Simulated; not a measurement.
# Ionisation potential and electron affinity of SnS2 (1T monolayer)

Wanted: ionisation potential and electron affinity of SnS2 (1T monolayer) from density functionals and G0W0.

Method: density functionals and G0W0, plane waves, PAW, Coulomb interaction cut off across the vacuum.

**1. The structure**

The cell holds 3 atoms: 1 Sn and 2 S. Cell: a = 3.620 Å, b = 3.620 Å, c = 29.100 Å, α = 90.0°, β = 90.0°, γ = 120.0°. Vacuum lies along c.

The structure was relaxed with PBEsol-D3(BJ). The runs that relaxed it are not among those shown. The Coulomb interaction is cut off across the vacuum.

**2. PBEsol, 6×6×1 mesh**

The cheap functional maps the bands first; the places of the edges decide which points the dearer methods must see.

This step: DFT, PBEsol, plane waves, PAW; PAW set soft_1.

input.yaml reads:

```yaml
crystal:
  lattice:
    - [3.6201375168, 0.0, 0.0]
    - [-1.8100687584, 3.1351310548, 0.0]
    - [0.0, 0.0, 29.1]
  atoms:
    - { symbol: Sn, position: [0.0, 0.0, 0.5] }
    - { symbol: S, position: [0.3333333333, 0.6666666667, 0.5508457776] }
    - { symbol: S, position: [0.6666666667, 0.3333333333, 0.4491542224] }
  periodic: [true, true, false]
kpoints:
  mp_grid: { grid: [6, 6, 1] }
  band_path:
    path:
      - [0, 0, 0]
      - [0.5, 0, 0]
      - [0.3333333333333, 0.3333333333333, 0]
      - [0, 0, 0]
    npoints: 10
hamiltonian:
  xc: pbesol
  pseudopotentials: { kind: paw, paw: { folder: soft_1 }, xc_functional: pbe }
scf:
  occupations: { method: fermi_dirac, width: 0.02 }
  n_extra_bands: 5
output:
  eigenvalues: true
  write_density: true
  write_potential: true
  elf: true
  volumetric_format: npy
```

Started as:

```sh
$ dft run input.yaml --threads 8 --pin off --max-ram 17510MiB --backend cpu --events-out ev --progress --plain --runs-dir out
```

Numbers of over 12 decimals in the logs are rounded to 6 here.

What it wrote:

```text
scf.n_extra_bands = 5 over 13 filled bands (N_el = 26.0): the run solves 18 bands
Engine: dft, x86_64-unknown-linux-gnu
Pseudopotentials: kind: paw
Pseudopotential: Sn, paw, valence charge 14, recommended cutoff 420 eV (normal), soft_1/Sn.paw
Pseudopotential: S, paw, valence charge 6, recommended cutoff 420 eV (normal), soft_1/S.paw
Functional definition: PBEsol
  exchange = pbesol_x
  correlation = pbesol_c
Crystal: 3 atoms, lattice volume = 330.274 Å³
Basis set: ecut = 420 eV, 6337 PW (Γ)
Bands: 18, of which v1, the nominal top of the filled ones, is band 13 counted from 1 (12 counted from 0)
Symmetry: 12 space group operations
Space group: P-3m1 (ITA 164), of the structure as read, at distance tolerance 6.9e-5 Å
k-points: 7 of 36
Non-local potential: Sn, projectors of the file, l = 0: 2, l = 1: 2, l = 2: 2, l = 3: 1
Non-local potential: S, projectors of the file, l = 0: 2, l = 1: 2, l = 2: 1
PAW form: soft (Blöchl's): semilocal exchange-correlation on the pseudo side does not see the compensation charge
PAW frozen core: Sn, regenerated for the run's functional, and the local potential with it (the file was generated under x = pbe(κ = 0.804, μ = 0.219515), c = pbe(β = 0.066725))
PAW frozen core: S, regenerated for the run's functional, and the local potential with it (the file was generated under x = pbe(κ = 0.804, μ = 0.219515), c = pbe(β = 0.066725))
PAW one-centre angular grid: Sn, 590 points (default); XC on 64 Gauss nodes
PAW one-centre angular grid: S, 110 points (default); XC on 64 Gauss nodes
Initial density: superposition of atomic densities (neutral atoms: chi_scale 0, normalization atom)
Initial wavefunctions: pseudopotential atomic-orbital guess
Functional: x = pbesol(κ = 0.804, μ = 0.123457), c = pbesol(β = 0.046)
SCF iter   1: F=—  HF=-7721.338473 eV  |F-HF|=—  |Δ(HF+E_count)|=         —  Δρ=1.76e-2  dr2=1.54e0  ethr=3.10e-3  ⟨swp⟩=17.9  Hψ=1382  notcnv=0
preconditioner: auto → none  [insulator: Δε(μ)=1.998 eV  Ē_g=16.061 eV  σ=0.020 eV  W_gap=1.00  n_scr=16 (ndim 8)  ℏωp=10.4 eV  f_vac=0.760  D(μ)=0.00/eV (n_scr^D=0)  ε∞_Penn≈1.4]
SCF iter   2: F=—  HF=-7720.943517 eV  |F-HF|=—  |Δ(HF+E_count)|=   3.95e-1  Δρ=8.18e-3  dr2=3.38e-1  ethr=3.10e-3  ⟨swp⟩=4.9  Hψ=404  notcnv=0  defer=7
SCF iter   3: F=—  HF=-7720.875679 eV  |F-HF|=—  |Δ(HF+E_count)|=   6.78e-2  Δρ=4.14e-3  dr2=6.45e-2  ethr=1.30e-3  ⟨swp⟩=4.4  Hψ=290  notcnv=0  defer=7
SCF iter   4: F=—  HF=-7720.865372 eV  |F-HF|=—  |Δ(HF+E_count)|=   1.03e-2  Δρ=1.81e-3  dr2=7.29e-3  ethr=2.48e-4  ⟨swp⟩=3.4  Hψ=259  notcnv=0  defer=7
SCF iter   5: F=—  HF=-7720.864519 eV  |F-HF|=—  |Δ(HF+E_count)|=   8.53e-4  Δρ=3.59e-4  dr2=3.13e-4  ethr=2.80e-5  ⟨swp⟩=3.4  Hψ=233  notcnv=0  defer=7
SCF iter   6: F=—  HF=-7720.864554 eV  |F-HF|=—  |Δ(HF+E_count)|=   3.47e-5  Δρ=5.01e-5  dr2=5.77e-6  ethr=1.20e-6  ⟨swp⟩=3.4  Hψ=273  notcnv=0  defer=7
SCF iter   7: F=—  HF=-7720.864537 eV  |F-HF|=—  |Δ(HF+E_count)|=   1.70e-5  Δρ=2.63e-5  dr2=2.97e-6  ethr=2.22e-8  ⟨swp⟩=3.1  Hψ=276  notcnv=0  defer=7
SCF iter   8: F=—  HF=-7720.864535 eV  |F-HF|=—  |Δ(HF+E_count)|=   1.32e-6  Δρ=9.06e-6  dr2=3.48e-7  ethr=1.14e-8  ⟨swp⟩=2.3  Hψ=207  notcnv=0  defer=7
SCF iter   9: F=-7720.864535 eV  HF=-7720.864535 eV  |F-HF|=1.63e-8  |Δ(HF+E_count)|=   1.79e-7  Δρ=1.92e-6  dr2=1.61e-8  ethr=3.85e-10  ⟨swp⟩=16.1  Hψ=646  notcnv=0
SCF 1 converged in 9 iterations: F = -7720.864535 eV  dr2 = 1.61e-8
[...]
NSCF: frozen V_eff on 31 k-points
WARN: The output density's exchange-correlation potential varies sharply where the density is thin. Do not read a vacuum level from v_tot or v_xc, or from such a field of the output density. On a cell that repeats whose density bears no net charge and no dipole along the vacuum's axis use v_es (v_loc + v_h of the components); under efield.dipole_correction with no amplitude use v_es + v_field, which holds any externa [...]
SCF converged after 9 iterations
Free energy (F): -7720.864535 eV
Harris-Foulkes:  -7720.864535 eV  (|F-HF|=1.63e-8)
Internal energy: -7720.864535 eV  (E = F + TS)
E sigma→0 (E₀):  -7720.864535 eV
Fermi energy:    -5.936681 eV
--- Per-component energies (eV) ---
  E_band       = -458.901294
  E_kinetic    = 379.859030
  E_local      = -33468.710808  (includes V_loc(G=0)·N_el)
  E_nonlocal   = 216.845280
  E_hartree    = 16502.056762
  E_xc         = -299.795607
  E_vxc        = -244.504798  (∫ρ·V_xc dr)
  E_paw        = -5483.048911  (= ΣΔE_a)
  E_vpaw       = -346.513299  (= ΣTr[D̂ρ^β])
  E_aug_tail   = 0.000294  (compensation charges beyond the density's cutoff)
  E_ewald      = 14431.520687
  E_core_change = 0.408738  (= ΣΔE_core)
  E_smearing   = -0.000000  (= −TS)
  E_closure    = -0.000000  (closes the sum)
  Σ components = -7720.864535   (vs F -7720.864535, Δ=0.00e0)
--- Band table (eV; the first three rows and the last of 7) ---
  k-point 0: bands = [... 9 lower, -7.1864, -7.1864, -6.7829, -6.7829, -4.1605, -2.9112, -1.2524, -1.2524, ... 1 higher]
  k-point 1: bands = [... 9 lower, -7.8648, -7.8482, -7.5471, -6.7069, -3.6555, -2.0310, -1.0436 (-1.0436°), -0.6431, ... 1 higher]
  k-point 2: bands = [... 9 lower, -8.8804, -8.6910, -7.3170, -6.8840, -4.6395, -1.8211, -0.6283, -0.0755, ... 1 higher]
  k-point 6: bands = [... 9 lower, -10.4410, -10.0361, -7.4506, -7.4506, -4.0335, -0.6595, -0.6595, 0.9099, ... 1 higher]
  ° read free of the cell's end (the report's vacuum.weakly_bound_levels)
```

The job ended after 1.2 s (8 threads of AMD EPYC 7B13 (Zen 3), shared host; peak memory 0.62 GiB).

Numbers from this step:

```
filled bands                    : 13
gap                             : 1.520 eV
valence top at                  : k = (0.150, 0.000, 0.000)
conduction bottom at            : M
least direct gap                : 1.812 eV
cell height                     : 29.10 Å
thickness between outer atoms   : 2.959 Å
ionisation potential (top face) : 6.700 eV
electron affinity (top face)    : 5.180 eV
```

The gap is indirect, with the least direct gap 0.29 eV higher.

Table of planar mean of the electrostatic potential energy by height above the sheet's middle:

| height above the sheet's middle (Å) | planar mean of the electrostatic potential energy (eV) |
| --- | --- |
| -5 | -6.9e-4 |
| -4 | -0.0150 |
| -3 | -0.347 |
| -2 | -7.37 |
| -1 | -11.9 |
| 0 | -11.7 |
| 1 | -11.9 |
| 2 | -7.37 |
| 3 | -0.347 |
| 4 | -0.0150 |
| 5 | -6.9e-4 |

**3. HSE06, 6×6×1 mesh**

The screened hybrid is the usual rung above semilocal functionals: a quarter of exact exchange, cut off beyond a few ångström.

This step: DFT, HSE06, plane waves, PAW; PAW set soft_1.

input.yaml reads:

```yaml
crystal:
  lattice:
    - [3.6201375168, 0.0, 0.0]
    - [-1.8100687584, 3.1351310548, 0.0]
    - [0.0, 0.0, 29.1]
  atoms:
    - { symbol: Sn, position: [0.0, 0.0, 0.5] }
    - { symbol: S, position: [0.3333333333, 0.6666666667, 0.5508457776] }
    - { symbol: S, position: [0.6666666667, 0.3333333333, 0.4491542224] }
  periodic: [true, true, false]
kpoints:
  mp_grid: { grid: [6, 6, 1] }
  band_path:
    path:
      - [0.0, 0.0, 0.0]
      - [0.5, 0.0, 0.0]
      - [0.3333333333, 0.3333333333, 0.0]
      - [0.15, 0.0, 0.0]
    npoints: 1
hamiltonian:
  xc: hse06
  pseudopotentials: { kind: paw, paw: { folder: soft_1 } }
scf:
  occupations: { method: fixed }
  n_extra_bands: 5
output:
  eigenvalues: true
```

What it wrote:

```text
[...]
davidson cushion auto → on  (no smearing: the cushion is to keep the highest requested band from converging to the state above it; pin scf.eigensolver.cushion to override)
Crystal: 3 atoms, lattice volume = 330.274 Å³
Basis set: ecut = 420 eV, 6337 PW (Γ)
Bands: 18, of which v1, the nominal top of the filled ones, is band 13 counted from 1 (12 counted from 0)
Symmetry: 12 space group operations
[...]
k-points: 7 of 36
[...]
iter 1 solved again at ethr=7.05e-3 eV; its pass at ethr=1.00e-1 eV (dr2=1.83e0 eV) is discarded
[...]
SCF iter   6: F=-7829.507298 eV  HF=-7829.507292 eV  |F-HF|=5.72e-6  |Δ(HF+E_count)|=   9.20e-6  Δρ=5.81e-5  dr2=6.64e-6  ethr=1.04e-6  ⟨swp⟩=3.4  Hψ=344  notcnv=0  defer=1
SCF 1 stopped early in 6 iterations: F = -7829.507298 eV  dr2 = 6.64e-6
[...]
NSCF: frozen V_eff on 4 k-points
hybrid SCF converged: 2 outer / 8 inner (+6 warm-up), last move |dexx| = 5.48e-7 eV, tail = 5.48e-8 eV
Stability not checked: this state was not tested for a lower state beside it, because the functional holds exact exchange (a hybrid, or Hartree-Fock), whose exchange loop this test does not read (fock_operator; see scf.lower_state_search)
Free energy (F): -7834.754532 eV
Frozen-core exchange: fock
[...]
Internal energy: -7834.754532 eV  (E = F + TS)
E sigma→0 (E₀):  -7834.754532 eV
Fermi energy:    -7.331019 eV
[...]
--- Band table (eV; the first three rows and the last of 7) ---
  k-point 0: bands = [... 9 lower, -7.8659, -7.8659, -7.4139, -7.4139, -3.7744, -2.4563, -0.7066, -0.7066, ... 1 higher]
  k-point 1: bands = [... 9 lower, -8.5904, -8.5394, -8.2895, -7.3310, -3.2565, -1.5636, -0.5772, -0.0462, ... 1 higher]
  k-point 2: bands = [... 9 lower, -9.7052, -9.4831, -8.0496, -7.5229, -4.3069, -1.3358, -0.1821, 0.5655, ... 1 higher]
  k-point 6: bands = [... 9 lower, -11.3765, -10.9252, -8.1662, -8.1662, -3.6586, -0.1241, -0.1241, 1.6371, ... 1 higher]
  the weakly bound empty levels are not read free of the cell's end (exact_exchange)
```

Run time: 26 s. Hardware: 8 threads; peak memory 4 GiB; 3 min of CPU time.

This step gave:

* gap: 2.436 eV
* valence top at: k = (0.150, 0.000, 0.000)
* conduction bottom at: M
* least direct gap: 2.755 eV
* cell height: 29.10 Å
* thickness between outer atoms: 2.959 Å
* ionisation potential (top face): 7.324 eV
* electron affinity (top face): 4.888 eV
* exact-exchange fraction: 0.25

The gap stands +0.92 eV against PBEsol.

**4. G0W0@PBEsol, 209 bands, 6×6×1 mesh**

G0W0 replaces the xc potential by the self-energy, built once from these orbitals. Only a window of levels is corrected, while the sums run over the empty bands that the input names. This step takes PAW set soft_1 files.

This step: G0W0 on PBEsol, plane waves, PAW; PAW set soft_1.

input.yaml reads:

```yaml
crystal:
  lattice:
    - [3.6201375168, 0.0, 0.0]
    - [-1.8100687584, 3.1351310548, 0.0]
    - [0.0, 0.0, 29.1]
  atoms:
    - { symbol: Sn, position: [0.0, 0.0, 0.5] }
    - { symbol: S, position: [0.3333333333, 0.6666666667, 0.5508457776] }
    - { symbol: S, position: [0.6666666667, 0.3333333333, 0.4491542224] }
  periodic: [true, true, false]
kpoints:
  mp_grid: { grid: [6, 6, 1] }
hamiltonian:
  xc: pbesol
  pseudopotentials: { kind: paw, paw: { folder: soft_1 }, xc_functional: pbe }
scf:
  occupations: { method: fixed }
gw:
  n_empty_bands: 196
  ecut_chi: 41
  qp_bands: [v2, c2]
  qp_kpoints: band_edges
  screening: { model: contour_deformation }
```

What it wrote:

```text
[...]
Crystal: 3 atoms, lattice volume = 330.274 Å³
Basis set: ecut = 420 eV, 6337 PW (Γ)
Bands: 17, of which v1, the nominal top of the filled ones, is band 13 counted from 1 (12 counted from 0)
Symmetry: 12 space group operations
[...]
k-points: 7 of 36
[...]
1    15     -2.0310    -7.9494    -3.5976   -12.5725  0.7802    -0.9841    -1.0056  root
[...]
6    12     -7.4505   -17.7429     2.4953   -14.8187  0.7265    -7.8851    -7.8794  root
     6    13     -7.4505   -17.7429     2.4953   -14.8187  0.7265    -7.8851    -7.8794  root
     6    14     -4.0335   -11.0392    -2.9958   -15.2263  0.7586    -2.8040    -2.8421  root
     6    15     -0.6595    -7.8214    -3.8577   -12.7814  0.7761     0.4915     0.4429  root
[key lines of the parts left out:]
SCF converged after 9 iterations
Free energy (F): -7720.864535 eV
Fermi energy:    -6.706859 eV
```

Run time: 14 s. Hardware: 8 threads; peak memory 1.8 GiB.

This step gave:

| Item | Value |
| --- | --- |
| bands summed | 209 |
| plane waves in the screening matrix | 181 |
| G0W0 gap on the mesh | 2.880 eV |
| k of the valence top | 0, 0.1667, 0 |
| k of the conduction bottom | 0, -0.5, 0 |
| starting gap on the mesh | 1.526 eV |
| least direct G0W0 gap on the computed points | 3.217 eV |

The gap on the mesh goes from 1.53 eV to 2.88 eV, a correction of +1.35 eV. Between the two edge states, bare exchange in place of the xc potential would open the gap by 6.11 eV, and correlation takes back 4.76 eV.

**5. G0W0@PBEsol, 500 bands, 6×6×1 mesh**

Bands and screening cutoff are moved together, since each hides the error of the other.

input.yaml, as its differences from that of step 4:

```diff
@@ -17,5 +17,6 @@
   occupations: { method: fixed }
+  convergence: { dr2_threshold: 1.0e-10 }
 gw:
-  n_empty_bands: 196
-  ecut_chi: 41
+  n_empty_bands: 487
+  ecut_chi: 75.0
   qp_bands: [v2, c2]
```

What it wrote:

```text
[...]
Crystal: 3 atoms, lattice volume = 330.274 Å³
Basis set: ecut = 420 eV, 6337 PW (Γ)
Bands: 17, of which v1, the nominal top of the filled ones, is band 13 counted from 1 (12 counted from 0)
Symmetry: 12 space group operations
[...]
k-points: 7 of 36
[...]
1    15     -2.0311    -7.9494    -3.8364   -12.5725  0.7771    -1.2320    -1.2443  root
[...]
6    12     -7.4506   -17.7430     2.2448   -14.8187  0.7206    -8.1455    -8.1301  root
     6    13     -7.4506   -17.7430     2.2448   -14.8187  0.7206    -8.1455    -8.1301  root
     6    14     -4.0336   -11.0392    -3.3071   -15.2264  0.7529    -3.1352    -3.1535  root
     6    15     -0.6596    -7.8214    -4.1077   -12.7814  0.7731     0.2182     0.1928  root
[key lines of the parts left out:]
SCF converged after 11 iterations
Free energy (F): -7720.864535 eV
Fermi energy:    -6.706949 eV
```

It took 62 s on 8 threads; peak memory 4.6 GiB.

Numbers from this step:

```yaml
bands_summed: 500
plane_waves_in_the_screening_matrix: 515
g0w0_gap_on_the_mesh: 2.887 eV
k_of_the_valence_top: 0, 0.1667, 0
k_of_the_conduction_bottom: 0, -0.5, 0
starting_gap_on_the_mesh: 1.526 eV
least_direct_g0w0_gap_on_the_computed_points: 3.205 eV
```

Against the run with 6×6×1 mesh, 196 empty bands, screening to 41 eV, PAW set soft_1 files, the gap moves by +0.007 eV.

**6. Edges on one scale**

Energies in eV below the vacuum level of the top face. Times are wall times on 8 threads of AMD EPYC 7B13 (Zen 3), shared host, good to a factor of about two.

| level | mesh | ionisation potential | electron affinity | difference | time |
| --- | --- | --- | --- | --- | --- |
| PBEsol | 6×6×1 | 6.70 | 5.18 | 1.52 | 1.2 s |
| HSE06 | 6×6×1 | 7.32 | 4.89 | 2.44 | 26 s |
| G0W0@PBEsol, 209 bands | 6×6×1 | 6.98 | 4.10 | 2.88 | 14 s |
| G0W0@PBEsol, 500 bands | 6×6×1 | 7.27 | 4.39 | 2.89 | 62 s |

**7. Results**

| Quantity | Value |
| --- | --- |
| PBEsol | IP 6.70 eV, EA 5.18 eV |
| HSE06 | IP 7.32 eV, EA 4.89 eV |
| G0W0@PBEsol, 500 bands (short of the band limit) | IP 7.27 eV, EA 4.39 eV |
| estimated G0W0 limit | IP 7.48 eV, EA 4.59 eV |
| known limits | not at the basis limit; coarse mesh for a sheet; no spin-orbit coupling |

What this shows: From 209 to 500 bands the ionisation potential grows by +0.29 eV while the gap changes by +0.01 eV. A line in one over the bands estimates limits of 7.48 eV and 4.59 eV. Against PBEsol, G0W0 at that limit moves the valence edge by −0.78 eV and the conduction edge by +0.59 eV. Absolute G0W0 levels, the valence edge above all, usually converge more slowly with bands than the gap, and all values hold for this one mesh. The mesh in the plane is coarse for a sheet; gap and any exciton binding can still move on denser ones. The many-body steps are scalar-relativistic: spin-orbit coupling is not in them.

[Paths, hosts, dates, memory and timing lines, banners, echoed tables and standing remarks are left out of the program output.]

[Logs are printed without paths, hosts, clocks, repeated set-up lines and the standing remarks that a program may print on its own settings, such as how far it seeks lower states.]

[Runs of the session that timed out or met a known fault of the program may be left out.]

[Cells called generated may have been cut or substituted from an entry of the Crystallography Open Database or the Materials Project.]

[Hosts, paths, dates, database ids (printed as entryN), source tags and the programs' standing remarks are cut or masked in the printed files.]
